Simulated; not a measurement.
# SiC/GaN/Mg: a contact from a semiconductor to a metal, part 6 of 6

Wanted: barrier heights, local density of states and T(E) for SiC/GaN/Mg. The semiconductor is SiC zinc blende(111), undoped, with its far face capped by hydrogen, and the metal is Mg hcp(0001), with GaN wurtzite(0001) between them (whole bilayers). After relaxation the nearest pair at the metal is Mg–Ga at 2.99 Å, at a slant. The common net has a side of 3.097 Å, which strains the semiconductor by +0.0 %, the layer between by -3.8 % and the metal by -2.9 %, against typed lattice constants near PBE's. The first steps treat the bulk crystals alone.

PBE DFT, plane waves, PAW files (the session's first sound run).

So far, transmission at the Fermi level (a spin, zone mean): step 5 (T(E) from the semiconductor into the metal, atomic planes …, PBE) 0.0117; step 6 (35 atoms, atomic planes in the barrier 8, gap between the …, PBE) 4.0e-4; step 9 (LDA) 0.0124. Also channels of the lower lead: step 5 0.0278; step 9 0.0278.

## Step 10: A repeat with changed settings: scf.lower_state_search = "off" and basis.ecutrho_ratio = 12 (continued)

Level of this step: PBE DFT, plane waves, PAW files; ballistic transmission by layer matching between semi-infinite leads; changed: scf.lower_state_search = "off", basis.ecutrho_ratio = 12.

One spin. Table of open channels, zone mean by energy, zero at the Fermi level:

| energy (eV) | lower lead | upper lead |
| --- | --- | --- |
| -2.400 | 0.769 | 0.836 |
| -2.200 | 0.583 | 0.873 |
| -2.000 | 0.435 | 0.929 |
| -1.800 | 0.287 | 0.944 |
| -1.600 | 0.0648 | 0.907 |
| -1.400 | 0 | 0.948 |
| -1.200 | 0 | 1.00 |
| -1.000 | 0 | 1.02 |
| -0.800 | 0 | 0.910 |
| -0.600 | 0 | 0.836 |
| -0.400 | 0 | 0.806 |
| -0.200 | 0 | 0.892 |
| 0.000 | 0.0278 | 0.873 |
| 0.200 | 0.0648 | 0.929 |
| 0.400 | 0.120 | 0.954 |
| 0.600 | 0.176 | 1.01 |
| 0.800 | 0.213 | 1.27 |
| 1.000 | 0.306 | 1.27 |
| 1.200 | 0.343 | 1.25 |
| 1.400 | 0.361 | 1.32 |
| 1.600 | 0.509 | 1.32 |
| 1.800 | 0.565 | 1.19 |
| 2.000 | 0.602 | 1.28 |
| 2.200 | 0.639 | 1.34 |
| 2.400 | 0.843 | 1.47 |

Transmission over k1 and k2. At 0.0000 eV from the Fermi level.

Values, 12 rows by 16 columns, each cell a mean:
```
0.034 0.240 0.000 0.000 0.000 0.000 0.000 0.000 0.274 0.000 0.000 0.000 0.000 0.000 0.000 0.000
0.000 0.000 0.000 0.000 0.000 0.000 0.000 0.000 0.000 0.000 0.000 0.000 0.000 0.000 0.000 0.000
0.000 0.000 0.000 0.000 0.000 0.000 0.000 0.000 0.000 0.000 0.000 0.000 0.000 0.000 0.000 0.000
0.000 0.000 0.000 0.000 0.000 0.000 0.000 0.000 0.000 0.000 0.000 0.000 0.000 0.000 0.000 0.000
0.000 0.000 0.000 0.000 0.000 0.000 0.000 0.000 0.000 0.000 0.000 0.000 0.000 0.000 0.000 0.000
0.233 0.240 0.000 0.000 0.000 0.000 0.000 0.000 0.000 0.000 0.000 0.000 0.000 0.000 0.000 0.274
0.000 0.000 0.000 0.000 0.000 0.000 0.000 0.000 0.000 0.000 0.000 0.000 0.000 0.000 0.000 0.000
0.000 0.000 0.000 0.000 0.000 0.000 0.000 0.000 0.000 0.000 0.000 0.000 0.000 0.000 0.000 0.000
0.000 0.000 0.000 0.000 0.000 0.000 0.000 0.000 0.000 0.000 0.000 0.000 0.000 0.000 0.000 0.000
0.000 0.000 0.000 0.000 0.000 0.000 0.000 0.000 0.000 0.000 0.000 0.000 0.000 0.000 0.000 0.000
0.000 0.000 0.000 0.000 0.000 0.000 0.000 0.000 0.137 0.000 0.000 0.000 0.000 0.000 0.000 0.137
0.198 0.000 0.000 0.000 0.000 0.000 0.000 0.000 0.335 0.000 0.000 0.000 0.000 0.000 0.000 0.137
```
Columns: k1 (b1) from -0.5 to 0.444; rows upwards: k2 (b2) from -0.5 to 0.444.

Projected DOS an atom over height of the atomic layer and energy from the Fermi level. Layers: H C Si C Si C Si C Si C Si C Si C Si N Ga N Ga Mg Mg Mg Mg Mg Mg Mg Mg Mg Mg Mg Mg; projections on atoms miss part of the total, and the computed bands can run out at the top of the range; a column is the mean of 2 neighbouring layers, the last of those left over.

Values in states/eV, 22 rows by 16 columns, each cell a mean:
```
0.156 0.305 0.239 0.222 0.237 0.232 0.228 0.254 0.310 0.210 0.028 0.025 0.022 0.024 0.022 0.023
0.173 0.319 0.268 0.298 0.296 0.310 0.304 0.279 0.306 0.172 0.037 0.042 0.039 0.042 0.044 0.062
0.191 0.340 0.314 0.299 0.303 0.322 0.378 0.337 0.320 0.168 0.057 0.050 0.055 0.054 0.053 0.057
0.164 0.265 0.324 0.362 0.327 0.285 0.322 0.304 0.341 0.183 0.064 0.065 0.066 0.056 0.058 0.068
0.140 0.160 0.157 0.160 0.202 0.224 0.248 0.265 0.276 0.194 0.076 0.081 0.078 0.091 0.065 0.077
0.117 0.131 0.150 0.145 0.145 0.157 0.161 0.265 0.222 0.196 0.076 0.080 0.078 0.074 0.080 0.085
0.027 0.089 0.123 0.111 0.132 0.164 0.167 0.205 0.139 0.180 0.089 0.083 0.088 0.079 0.095 0.115
0.012 0.047 0.076 0.072 0.071 0.078 0.080 0.096 0.089 0.170 0.088 0.098 0.088 0.103 0.111 0.139
0.006 0.025 0.049 0.058 0.056 0.071 0.084 0.082 0.076 0.206 0.130 0.140 0.148 0.138 0.132 0.161
0.001 0.005 0.011 0.019 0.029 0.044 0.048 0.043 0.068 0.222 0.185 0.138 0.139 0.143 0.116 0.135
0.000 0.001 0.001 0.003 0.005 0.009 0.012 0.014 0.046 0.175 0.153 0.134 0.123 0.117 0.121 0.105
0.000 0.000 0.000 0.000 0.000 0.000 0.001 0.005 0.045 0.169 0.113 0.132 0.136 0.139 0.164 0.179
0.043 0.024 0.012 0.005 0.001 0.001 0.002 0.007 0.062 0.209 0.156 0.186 0.197 0.195 0.203 0.259
0.170 0.132 0.135 0.128 0.084 0.037 0.015 0.018 0.148 0.257 0.236 0.262 0.255 0.256 0.261 0.305
0.245 0.302 0.349 0.354 0.301 0.192 0.079 0.056 0.372 0.276 0.267 0.272 0.264 0.268 0.277 0.294
0.308 0.472 0.486 0.442 0.425 0.375 0.262 0.173 0.501 0.296 0.301 0.270 0.274 0.275 0.290 0.313
0.345 0.587 0.561 0.511 0.550 0.533 0.419 0.303 0.506 0.265 0.262 0.286 0.289 0.282 0.256 0.303
0.313 0.643 0.479 0.558 0.538 0.583 0.588 0.491 0.446 0.226 0.234 0.246 0.249 0.241 0.245 0.276
0.331 0.590 0.515 0.548 0.530 0.514 0.553 0.611 0.516 0.232 0.263 0.279 0.269 0.286 0.248 0.245
0.303 0.480 0.528 0.502 0.539 0.516 0.543 0.531 0.548 0.243 0.210 0.203 0.217 0.203 0.214 0.211
0.367 0.391 0.437 0.393 0.400 0.490 0.498 0.584 0.515 0.233 0.237 0.212 0.212 0.216 0.217 0.161
0.400 0.318 0.347 0.359 0.396 0.393 0.460 0.525 0.278 0.117 0.150 0.141 0.142 0.140 0.150 0.116
```
Columns: height of the atomic layer (Å) from 7.55 to 60.3 (not evenly spaced); rows upwards: energy from the Fermi level (eV) from -6 to 5.

The mean transmission between -2.50 and +2.50 eV is 0.0508 against 0.0508 in the twin: no change within 1 %. At one or more of this run's solves the program warned of density in the dipole ramp over its bound, where dipole, forces and levels can be off.

## Step 11: Summary of results

| Item | Value |
| --- | --- |
| valence edge of the semiconductor lead against the Fermi level, 4 planes | -1.55 eV |
| conduction edge of the semiconductor lead against the Fermi level, 4 planes | -0.15 eV |
| valence edge of the semiconductor lead against the Fermi level, 8 planes | -1.55 eV |
| conduction edge of the semiconductor lead against the Fermi level, 8 planes | -0.15 eV |
| valence edge of the semiconductor lead against the Fermi level, 12 planes | -1.55 eV |
| conduction edge of the semiconductor lead against the Fermi level, 12 planes | -0.15 eV |
| valence edge of the semiconductor lead against the Fermi level, LDA | -1.50 eV |
| conduction edge of the semiconductor lead against the Fermi level, LDA | -0.15 eV |

In words: The metal's Fermi level lies inside the conduction band of the semiconductor (edges at -1.55 and -0.15 eV), so no Schottky barrier is left for electrons in the semiconductor, and the layer between limits the current. The edges are read from the typed mesh and energy grid, to 0.05 eV at best; the semiconductor's potential still steps by 125 meV a period, so they depend on where the lead is cut. Adding 8 atomic planes to the layer under the metal moves the conduction edge by +0.00 eV, about one grid step or less. LDA moves the edges to -1.50 and -0.15 eV, 1.35 eV apart on the grid against 1.40 eV. The semiconductor is undoped and only a few nanometres thick, with its far face capped by hydrogen. A semilocal functional narrows gaps, and the two barriers add up to the gap, so their sum is too small. No spin-orbit coupling, phonons, disorder or image charges enter; the interfaces are ordered, one cell wide and lattice-matched by strain. Semilocal gaps are too small, which can bring a band edge of the barrier nearer to the Fermi level than it is.

Measured cost of this study's runs, whether or not they are used above (cutoff 420 eV), all on 4 threads of Arm Neoverse V2, shared host:

| run | level | formula | atoms | k-mesh | wall time |
| --- | --- | --- | --- | --- | --- |
| cell relaxation | PBE | SiC | 6 | 12×12×4 | 5.9 s |
| cell relaxation | PBE | Mg | 2 | 12×12×6 | 2 s |
| relaxation of atoms | PBE | Mg5Ga4Si3HC3N4 | 20 | 8×8×1 | 48 s |
| SCF, transmission and DOS | PBE | Mg12Ga2Si7HC7N2 | 31 | 12×12×1 | 2.9 min |
| SCF, transmission and DOS | PBE | Mg12Ga4Si7HC7N4 | 35 | 12×12×1 | 3.4 min |
| SCF, transmission and DOS | PBE | Mg12Ga6Si7HC7N6 | 39 | 12×12×1 | 4.3 min |
| SCF, transmission and DOS | LDA | Mg12Ga2Si7HC7N2 | 31 | 12×12×1 | 3.2 min |
| SCF, transmission and DOS (altered settings) | PBE | Mg12Ga2Si7HC7N2 | 31 | 12×12×1 | 2.9 min |

[Logs are printed without paths, hosts, clocks, repeated set-up lines and the standing remarks that a program may print on its own settings, such as how far it seeks lower states.]

[Hosts, paths, dates, database ids (printed as entryN), source tags and the programs' standing remarks are cut or masked in the printed files.]
